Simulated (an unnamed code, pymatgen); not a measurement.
# Indexing a powder pattern

A single-phase powder gives the lines below with neutrons of λ = 1.494 Å (absorption by B left out). Its formula is BeB2Mo2. Its calculated density is 7.64 g/cm³.

Simulated with pymatgen: kinematic powder neutron diffraction, constant wavelength, bound coherent scattering lengths of natural elements, Lorentz factor 1/(sin² θ cos θ), nuclear scattering alone; isotropic B of 0.89 Å² (Mo), 1.8 Å² (B) and 1.46 Å² (Be). Listed are the 25 strongest lines between 10° and 85°.

```csv
2θ (°),I
25.430,6.5
33.615,1.6
38.543,9.8
42.618,100.0
43.320,22.4
46.745,14.0
47.992,12.8
49.823,60.2
52.233,19.6
56.705,28.5
60.949,5.9
63.124,1.4
63.168,3.1
63.563,1.3
66.606,7.6
70.124,3.0
70.665,6.5
72.533,11.2
73.034,21.4
73.639,4.7
73.949,16.0
76.455,10.6
80.712,15.9
82.614,9.6
82.646,4.5
```

**Task.** Index the lines, give the cell and say what the absences tell of the space group.

The lines index on orthorhombic axes, where 1/d² = h²/a² + k²/b² + l²/c². Least squares over the listed lines gives 1/a² = 0.101039, 1/b² = 0.048803 and 1/c² = 0.021704 Å⁻².

```
2θ (°)  1/d² obs  hkl  1/d² calc
25.430   0.08682  002    0.08682
33.615   0.14984  110    0.14984
38.543   0.19521  020    0.19521
42.618   0.23666  112    0.23666
43.320   0.24414  013    0.24414
46.745   0.28203  022    0.28203
47.992   0.29638  103    0.29638
49.823   0.31796  121    0.31796
52.233   0.34726  004    0.34727
56.705   0.40416  200    0.40416
60.949   0.46094  031    0.46094
63.124   0.49098  202    0.49097
63.168   0.49159  123    0.49159
63.563   0.49711  114    0.49711
66.606   0.54027  130    0.54027
70.124   0.59140  015    0.59141
70.665   0.59937  220    0.59937
72.533   0.62709  132    0.62709
```

(The table shows the first 18 lines; the rest index alike.) Cell: a = 3.1460 Å, b = 4.5266 Å, c = 6.7878 Å; volume 96.7 Å³. The axes may be named in another order, which changes the symbols below.

All indices obey h+k+l=2n, so the lattice is body-centred (I). The space group sets no further condition on zones or rows. Absences alone leave I222, I2_12_12_1, I2mm, Im2m, Imm2 and Immm; intensities must choose among them.

Z = ρV/(1.6605 M) = 7.64 × 96.7/(1.6605 × 222.51) = 2.00, so Z = 2.

The structure behind the pattern is BeB₂Mo₂ in Immm (no. 71):

```csv
site,atom,x,y,z
4j,Mo,0,1/2,0.7936
4h,B,1/2,0.2925,0
2a,Be,0,0,0
```

The structure is made up (other elements in a known structure type) and was relaxed with DFT (PBEsol) in that symmetry; it need not be stable.

What the underlying runs cost (BeB2Mo2), all on 4 threads of Intel Xeon Platinum 8375C at 2.90GHz (Ice Lake), shared host:

| program | run | level | atoms | k-mesh | cutoff | wall time |
| --- | --- | --- | --- | --- | --- | --- |
| pymatgen | neutron powder pattern | – | – | – | – | 1.1 s |
| unnamed code | cell relaxation | PBEsol | 5 | 10×10×10 | 420 eV | 13 s |

[Logs are printed without paths, hosts, clocks, repeated set-up lines and the standing remarks that a program may print on its own settings, such as how far it seeks lower states.]

[A formula made up here can match a known compound.]
